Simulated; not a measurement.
Computed results, one entry a study.

```json
{"subject": "ZrGaSi in the AlB2 type: lattice stability ahead of a resistivity run", "lattice_ang": [[4.0964, -0.0, 0.0], [-2.0482, 3.5476, 0.0], [0.0, 0.0, 3.5936]], "atoms": [["Zr", 1.0, 0.0, 0.0], ["Ga", 0.3333, 0.6667, 0.5], ["Si", 0.6667, 0.3333, 0.5]], "method": "DFT PBE, scalar-relativistic, plane waves, PAW; PAW set soft_1", "program": "unnamed code", "settings_of_one_run": "cutoff 420 eV, 6×6×6 k-mesh, Methfessel-Paxton occupations, smearing width 0.2 eV, 3×3×2 q-mesh, PAW set soft 1", "cost": "7 runs, 4.4 min in all on 4 threads of Arm Neoverse V2, shared host (the runs of this entry)", "notes": "The structure was built from a prototype and need not be the compound’s stable phase. The program’s warnings: eigensolver not converged and vibrations at or below zero. The structure is a hand-built model. The structure was built by hand as an ordered model, and its stability against other phases was not tested.", "results": {"phonon_run_of_the_rows_without_a_label_of_their_own": "PBE, q 3×3×2, k 6×6×6", "softest_mode_on_the_q_mesh": "-47.9 cm⁻¹ at q = (0, 0, 0.5)", "highest_frequency_solved_or_plainly_interpolated": "397 cm⁻¹"}}
```

[Logs are printed without paths, hosts, clocks, repeated set-up lines and the standing remarks that a program may print on its own settings, such as how far it seeks lower states.]

[Hosts, paths, dates, database ids (printed as entryN), source tags and the programs' standing remarks are cut or masked in the printed files.]
